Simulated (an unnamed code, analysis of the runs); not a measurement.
# Scatterers in a linear Cu chain, part 2 of 3

Wanted: T(E), conductance and thermopower of the chain with each of a few defects.

unnamed code; DFT LDA, plane waves, PAW; relaxation of a chain's period (the session's first sound run).

So far, conductance of the lead as this run defines it (G₀): step 3 (bands of the perfect wire) 1.13.

## (5) The open system, 14 atoms, spin none, defect Li placed at the side, top site

This step: DFT LDA, plane waves, PAW; transmission of a junction in a chain (unnamed code).

The cell is now read as a scatterer between two semi-infinite leads, named by two sites one period apart. The scattering states in its self-consistent potential are matched to the leads' states at each energy. One point across is taken, as for a wire in vacuum.

Input file input.yaml:

```yaml
crystal:
  lattice:
    - [7.5, 0.0, 0.0]
    - [0.0, 7.5, 0.0]
    - [0.0, 0.0, 28.7925090844]
  atoms:
    - { symbol: Cu, position: [0.5, 0.5, 1.0e-10] }
    - { symbol: Cu, position: [0.5, 0.5, 0.0769230771] }
    - { symbol: Cu, position: [0.5, 0.5, 0.1538461541] }
    - { symbol: Cu, position: [0.5, 0.5, 0.2307692311] }
    - { symbol: Cu, position: [0.5, 0.4405316395, 0.3096330544] }
    - { symbol: Cu, position: [0.5, 0.4928179724, 0.3890380741] }
    - { symbol: Cu, position: [0.5, 0.4213576495, 0.4668586581] }
    - { symbol: Cu, position: [0.5, 0.5321598174, 0.5409776233] }
    - { symbol: Cu, position: [0.5, 0.4809589687, 0.6200829003] }
    - { symbol: Cu, position: [0.5, 0.595616175, 0.6935197777] }
    - { symbol: Cu, position: [0.5, 0.5, 0.7692307691] }
    - { symbol: Cu, position: [0.5, 0.5, 0.8461538461] }
    - { symbol: Cu, position: [0.5, 0.5, 0.9230769231] }
    - { symbol: Li, position: [0.5, 0.7242625895, 0.4577517838] }
kpoints:
  mp_grid: { grid: [1, 1, 5] }
scf:
  occupations: { method: fermi_dirac, width: 0.05 }
hamiltonian:
  xc: lda
output:
  transmission:
    e_range: [-2, 2]
    de: 0.035
    kmesh: [1, 1]
    reduced_basis: true
    leads: [[12, 0]]
  dos: { projected: true, e_range: [-4, 3] }
  write_potential: true
  write_density: true
  volumetric_format: npy
  elf: true
```

The run is started by

```sh
$ dft run input.yaml --threads 4 --pin off --max-ram 8192MiB --backend cpu --events-out ev --progress --plain --runs-dir out
```

It took 1.9 min on 4 threads of Arm Neoverse V1, shared host; peak memory 3.1 GiB.

Numbers from this step:

| Property | Result |
| --- | --- |
| energy at zero smearing | -85393.7470 eV |
| transmission at the energy nearest the Fermi level, one spin | 0.9911 |
| step of the lead's Hamiltonian | 16.3 meV |
| conductance of the junction | 0.9915 G₀ |

The transmission, one spin by energy, zero at the Fermi level:

energy (eV), transmission, one spin and a bar:
```
    -2.00       0.05 
    -1.90       0.15 ##
    -1.79       0.68 ##########
    -1.69       0.93 ##############
    -1.58       0.99 ###############
    -1.51       1.27 ###################
    -1.48       1.26 ###################
    -1.37       1.26 ###################
    -1.26       1.57 ########################
    -1.23       1.30 ###################
    -1.12       1.69 #########################
    -1.09       1.99 ##############################
    -1.02       1.63 ########################
    -0.92       1.64 #########################
    -0.88       1.75 ##########################
    -0.81       1.81 ###########################
    -0.70       1.63 ########################
    -0.60       1.38 #####################
    -0.49       1.29 ###################
    -0.39       1.03 ###############
    -0.28       1.00 ###############
    -0.18       1.00 ###############
    -0.07       1.00 ###############
    -0.01       0.99 ###############
     0.07       0.99 ###############
     0.17       0.99 ##############
     0.28       0.99 ##############
     0.38       0.99 ##############
     0.48       0.99 ###############
     0.59       0.99 ###############
     0.69       1.00 ###############
     0.80       1.00 ###############
     0.91       1.00 ###############
     1.01       0.99 ###############
     1.11       0.98 ##############
     1.22       0.97 ##############
     1.36       0.94 ##############
     1.47       0.92 #############
     1.57       0.90 #############
     1.68       0.88 #############
     1.78       0.70 ##########
     1.89       0.76 ###########
     1.99       0.73 ##########
```

The open channels of the lead, one spin by energy, zero at the Fermi level:

```
energy (eV)  open channels of the lead, one spin
      -2.00                                    3
      -1.90                                    3
      -1.79                                    3
      -1.69                                    3
      -1.58                                    3
      -1.48                                    3
      -1.37                                    3
      -1.23                                    4
      -1.12                                    4
      -1.02                                    4
      -0.92                                    6
      -0.81                                    6
      -0.70                                    6
      -0.60                                    6
      -0.49                                    4
      -0.39                                    4
      -0.28                                    4
      -0.18                                    4
      -0.07                                    3
      -0.01                                    1
       0.07                                    1
       0.17                                    1
       0.28                                    1
       0.38                                    1
       0.48                                    1
       0.59                                    1
       0.69                                    1
       0.80                                    1
       0.91                                    1
       1.01                                    1
       1.11                                    1
       1.22                                    1
       1.36                                    1
       1.47                                    1
       1.57                                    1
       1.68                                    1
       1.78                                    1
       1.89                                    1
       1.99                                    1
```

Projected DOS an atom over height of the atomic layer and energy from the Fermi level. Layers: Cu Cu Cu Cu Cu Cu LiCu Cu Cu Cu Cu Cu Cu (hydrogen named only where alone); broadened by a Gaussian of 0.15 eV, since few k-points sample the long cell.

Ten even steps from '0' (0.0 states/eV) to '9' (11.3 states/eV), each cell a mean:
```
0000000000000
0000000000000
0000000000000
0000000000000
0000000000000
0000000000000
2233100001332
4446400144544
7768920286776
7776840487777
4543391945345
2212281823222
1122243432221
2221123211122
1110013100011
0000012100000
0000001000000
0000000000000
0000000000000
0000000000000
0000000000000
0000000000000
```
Columns: height of the atomic layer (Å) from 2.9e-9 to 26.6; rows upwards: energy from the Fermi level (eV) from -3.98 to 1.47.

ELF in the cb plane at fractional x = 0.500, with atoms of Cu and Li within 0.2 Å of it. It is the smooth field of the valence electrons, not physical close to the nuclei.

Values in units of 1e-1, 11 rows by 16 columns, each cell a mean:
```
0.1 0.1 0.1 0.1 0.1 0.1 0.2 0.7 0.1 0.0 0.6 0.7 0.2 0.1 0.1 0.5
0.5 0.4 0.5 0.4 0.2 0.2 0.7 3.1 0.4 1.3 2.1 2.4 0.7 0.4 0.6 1.2
1.5 1.3 1.5 1.2 0.9 0.9 1.5 4.2 2.8 7.9 2.4 3.1 1.5 1.5 1.5 1.6
1.9 2.2 1.9 1.8 2.1 2.1 1.9 3.3 2.4 3.9 2.9 2.3 1.8 2.5 2.4 2.2
3.0 2.0 2.9 2.0 2.2 2.3 2.0 2.8 3.2 2.7 2.9 4.5 2.3 2.4 2.3 3.6
6.2 2.1 5.6 2.7 3.3 3.5 2.6 5.9 2.2 3.7 2.2 4.5 2.4 4.5 3.9 2.3
2.2 2.2 2.2 2.2 3.2 3.4 2.1 2.4 2.2 5.8 2.2 2.2 2.1 2.2 2.0 2.3
1.9 2.2 2.0 2.2 1.7 1.8 2.1 2.2 2.1 1.8 1.7 2.3 1.8 1.6 1.7 1.3
1.2 1.0 1.2 1.3 1.6 1.7 1.2 1.5 1.4 1.3 1.2 1.0 0.7 1.1 1.2 0.5
0.3 0.2 0.3 0.4 0.8 0.8 0.4 0.5 0.5 0.6 0.4 0.3 0.2 0.4 0.4 0.1
0.1 0.0 0.1 0.1 0.2 0.2 0.1 0.2 0.1 0.1 0.1 0.1 0.1 0.1 0.1 0.1
```
Columns run along c (16.0 Å, from fractional 0.15 to 0.70 of the cell), rows up along b (7.5 Å). Atoms in or near the plane, at fractional coordinates: Cu at (0.15, 0.50), Cu at (0.23, 0.50), Cu at (0.31, 0.44), Cu at (0.39, 0.49), Cu at (0.47, 0.42), Cu at (0.54, 0.53), Cu at (0.62, 0.48), Cu at (0.69, 0.60), Li at (0.46, 0.72).

Electrostatic potential energy in the cb plane at fractional x = 0.500, with atoms of Cu and Li within 0.2 Å of it. With pseudopotentials it is smooth inside the atoms' cores, unlike the true potential.

Ten even steps from '0' (-55 eV) to '9' (2 eV), each cell a mean:
```
99999999999999999999999999999999999999999999
99999999999999999999999999999999999999999999
99999999999999999999999888889999999999999999
99999999999999999999999876788999999999999999
99999999999999999999998743478999999999999999
99999999999999999999998742378999999999999987
99999999999999999999999865689988789999999852
76789876789999999987789988899863258998889730
21268621269987789852148988889720016874247730
00048400048841268720017874368720016840005863
00158510058610027720017840016852148840005898
43589853578610038863258730006887789862137999
88899988899852368988889851027999999987779999
99999999999987889999999986578999999999999999
99999999999999999999999999899999999999999999
99999999999999999999999999999999999999999999
99999999999999999999999999999999999999999999
99999999999999999999999999999999999999999999
99999999999999999999999999999999999999999999
99999999999999999999999999999999999999999999
```
Columns run along c (16.0 Å, from fractional 0.15 to 0.70 of the cell; values clipped at the 3rd and 97th percentile), rows up along b (7.5 Å). Atoms in or near the plane, at fractional coordinates: Cu at (0.15, 0.50), Cu at (0.23, 0.50), Cu at (0.31, 0.44), Cu at (0.39, 0.49), Cu at (0.47, 0.42), Cu at (0.54, 0.53), Cu at (0.62, 0.48), Cu at (0.69, 0.60), Li at (0.46, 0.72).

Valence density in the cb plane at fractional x = 0.500, with atoms of Cu and Li within 0.2 Å of it. It is the smooth field of the valence electrons, not physical close to the nuclei.

Ten steps, logarithmic in the rise over the least value, from '0' (0 e/Å³) to '9' (52 e/Å³), each cell a mean:
```
00000000000000000000000000000000000000000000
00000000000000000000000000000000000000000000
00000000000000000000000000000000000000000000
00000000000000000000000001000000000000000000
00000000000000000000000034300000000000000000
00000000000000000000000035400000000000000001
00000000000000000000000013100001100000000025
12100012100000000001110000000024521001110148
56521156520011100035531001100148951113531148
89731379831135521159961113321158952137962124
78621268731269841158851147852125531148973001
34310134310269841124421148962111110024641000
01000001000135420001100036741000000001110000
00000000000001100000000012210000000000000000
00000000000000000000000000000000000000000000
00000000000000000000000000000000000000000000
00000000000000000000000000000000000000000000
00000000000000000000000000000000000000000000
00000000000000000000000000000000000000000000
00000000000000000000000000000000000000000000
```
Columns run along c (16.0 Å, from fractional 0.15 to 0.70 of the cell), rows up along b (7.5 Å). Atoms in or near the plane, at fractional coordinates: Cu at (0.15, 0.50), Cu at (0.23, 0.50), Cu at (0.31, 0.44), Cu at (0.39, 0.49), Cu at (0.47, 0.42), Cu at (0.54, 0.53), Cu at (0.62, 0.48), Cu at (0.69, 0.60), Li at (0.46, 0.72).

By hand: the program gives 1.3657 × 10^14 S/m² over the cell's cross-section of 56.25 Å² = 5.625 × 10^-19 m², so one cell conducts 7.682 × 10^-5 S. Divided by G0 = 2e²/h = 7.748 × 10^-5 S this is 0.991 G0, a resistance of 13.0 kΩ.

The conductance is 0.991 G₀, with 1 channel a spin open in the lead. The lead's Hamiltonian steps by 16.3 meV, which the program lets pass, though it counts in the error estimate.

## (6) Conductance and thermopower from T(E), 14 atoms

This step: Landauer integrals over the computed T(E), interpolated linearly between its energies (analysis of the runs above).

Conductance and thermopower are moments of T(E) over the thermal window; sliding the window along E stands for a gate that leaves T(E) rigid.

Numbers from this step:

```
conductance at 300 K, interpolated from T(E) : 0.9915 G₀
thermopower at 300 K                         : 0.3695 μV/K
Lorenz number over L0                        : 1.000
```

T(E) held rigid; rough near sharp steps of T(E). The conductance at 300 K by shift of the leads' level:

```
shift of the leads' level (eV)  conductance at 300 K (G₀)
                         -1.65                      0.743
                         -1.55                       1.09
                         -1.40                       1.17
                         -1.30                       1.36
                         -1.20                       1.29
                         -1.10                       1.72
                         -0.95                       1.61
                         -0.85                       1.50
                         -0.75                       1.68
                         -0.65                       1.50
                         -0.50                       1.24
                         -0.40                       1.07
                         -0.30                       1.01
                         -0.15                      0.998
                         -0.05                      0.995
                          0.05                      0.989
                          0.15                      0.987
                          0.30                      0.986
                          0.40                      0.987
                          0.50                      0.990
                          0.65                      0.994
                          0.75                      0.996
                          0.85                      0.997
                          0.95                      0.995
                          1.10                      0.984
                          1.20                      0.972
                          1.30                      0.956
                          1.40                      0.936
                          1.55                      0.901
                          1.65                      0.860
```

T(E) held rigid; rough near sharp steps of T(E). The thermopower at 300 K by shift of the leads' level:

```
shift of the leads' level (eV)  thermopower at 300 K (μV/K)
                         -1.65                        -13.5
                         -1.55                        -21.5
                         -1.40                        -4.32
                         -1.30                        -7.87
                         -1.20                        -4.93
                         -1.10                        -11.7
                         -0.95                         2.43
                         -0.85                        -1.49
                         -0.75                         1.58
                         -0.65                         11.1
                         -0.50                         7.94
                         -0.40                         8.41
                         -0.30                         1.57
                         -0.15                        0.259
                         -0.05                        0.434
                          0.05                        0.258
                          0.15                        0.136
                          0.30                      -0.0364
                          0.40                       -0.142
                          0.50                       -0.212
                          0.65                       -0.207
                          0.75                       -0.114
                          0.85                       0.0542
                          0.95                        0.292
                          1.10                        0.746
                          1.20                         1.08
                          1.30                         1.41
                          1.40                         1.69
                          1.55                         2.13
                          1.65                         9.61
```

The two levels move by half the bias each and T(E) is held rigid. Current from the zero-bias T(E) against bias:

```
bias (V)  current from the zero-bias T(E) (μA)
   0.000                                     0
   0.100                                  7.68
   0.200                                  15.4
   0.300                                  23.1
   0.400                                  30.8
   0.500                                  38.5
   0.600                                  46.2
   0.700                                  53.9
   0.800                                  61.8
   0.900                                  69.9
   1.000                                  78.4
   1.100                                  87.1
   1.200                                  96.1
   1.300                                   105
   1.400                                   115
   1.500                                   126
   1.600                                   136
   1.700                                   146
   1.800                                   156
   1.900                                   166
   2.000                                   176
```

By hand, Mott's formula: S = −(π²k²T/3e) d ln T/dE, and π²k²T/3e = 7.33 μV/K × eV at 300 K. The computed T is 0.999 at -0.075 eV and 0.989 at +0.065 eV, so d ln T/dE ≈ -0.0754 per eV and S ≈ 0.553 μV/K, against 0.369 from the integrals.

The thermopower is 0.369 μV/K. The Lorenz ratio is 1.00, where the Wiedemann-Franz law gives 1. Moving the level by up to 0.1 eV either way gives 0.19 to 0.43 μV/K.

## (7) Relaxing the junction, 13 atoms, spin collinear, defect one Cu replaced by Pt

This step: DFT LDA, plane waves, PAW; relaxation of a junction in a chain, ends held (unnamed code).

System of this step: linear Cu chain, one Cu replaced by Pt. The cell holds 13 atoms: 12 Cu and 1 Pt. Its edges and angles: a = 7.500 Å, b = 7.500 Å, c = 28.865 Å, α = 90.0°, β = 90.0°, γ = 90.0°. Regions: held atoms, 7 atoms (7 Cu); free atoms, 6 atoms (5 Cu and 1 Pt). Vacuum lies along a and b. The structure's axis is c.

6 atoms at the defect are free to relax, while 7 stay where the perfect chain has them, so that the ends still repeat as a lead.

Input file input.yaml:

```yaml
crystal:
  lattice:
    - [7.5, 0.0, 0.0]
    - [0.0, 7.5, 0.0]
    - [0.0, 0.0, 28.8645090844]
  atoms:
    - { symbol: Cu, position: [0.5, 0.5, 0.0] }
    - { symbol: Cu, position: [0.5, 0.5, 0.076731199] }
    - { symbol: Cu, position: [0.5, 0.5, 0.153462398] }
    - { symbol: Cu, position: [0.5, 0.5, 0.230193597] }
    - { symbol: Cu, position: [0.5, 0.5, 0.306924796] }
    - { symbol: Cu, position: [0.5, 0.5, 0.383655995] }
    - { symbol: Pt, position: [0.5, 0.5, 0.4616344], spin: 0.6 }
    - { symbol: Cu, position: [0.5, 0.5, 0.539612806] }
    - { symbol: Cu, position: [0.5, 0.5, 0.616344005] }
    - { symbol: Cu, position: [0.5, 0.5, 0.693075204] }
    - { symbol: Cu, position: [0.5, 0.5, 0.769806403] }
    - { symbol: Cu, position: [0.5, 0.5, 0.846537602] }
    - { symbol: Cu, position: [0.5, 0.5, 0.923268801] }
magnetization:
  spin_polarized: true
kpoints:
  mp_grid: { grid: [1, 1, 3] }
scf:
  occupations: { method: fermi_dirac, width: 0.05 }
hamiltonian:
  xc: lda
relax:
  constraints: [{ sites: [0, 1, 2, 3, 10, 11, 12] }]
  f_tol: 0.03
  max_steps: 40
```

Elapsed: 4 min, on 4 threads; peak memory 3.5 GiB.

The steps of the relaxation:

```
step  energy less that of the first step (eV)  largest force component (eV/Å)
   1                                   0.0000                          0.3696
   2                                  -0.0065                          0.1440
   3                                  -0.0077                          0.0092
   4                                  -0.0077                          0.0092
```

The atoms that moved most (Å):

```
atom     dx     dy      dz  length
 Cu8  0.000  0.000   0.025   0.025
 Cu6  0.000  0.000  -0.019   0.019
 Cu9  0.000  0.000   0.009   0.009
Cu10  0.000  0.000   0.007   0.007
```

This step gave:

| Quantity | Value |
| --- | --- |
| energy at zero smearing | -90878.4026 eV |
| total moment | 1.847 μB |
| absolute moment | 1.952 μB |

Site moment by atom:

```
atom  site moment (μB)
 Cu1             0.027
 Cu2             0.029
 Cu3             0.043
 Cu4             0.064
 Cu5             0.111
 Cu6             0.248
 Pt7             0.558
 Cu8             0.248
 Cu9             0.111
Cu10             0.065
Cu11             0.043
Cu12             0.029
Cu13             0.028
```

The largest force component on a free atom ends at 0.009 eV/Å, under the limit of 0.03. Pt ends nearest to Cu at 2.27 Å and Cu at 2.27 Å; its sphere holds +0.56 μB.

[end of part 2 of 3]

[Logs are printed without paths, hosts, clocks, repeated set-up lines and the standing remarks that a program may print on its own settings, such as how far it seeks lower states.]

[Hosts, paths, dates, database ids (printed as entryN), source tags and the programs' standing remarks are cut or masked in the printed files.]
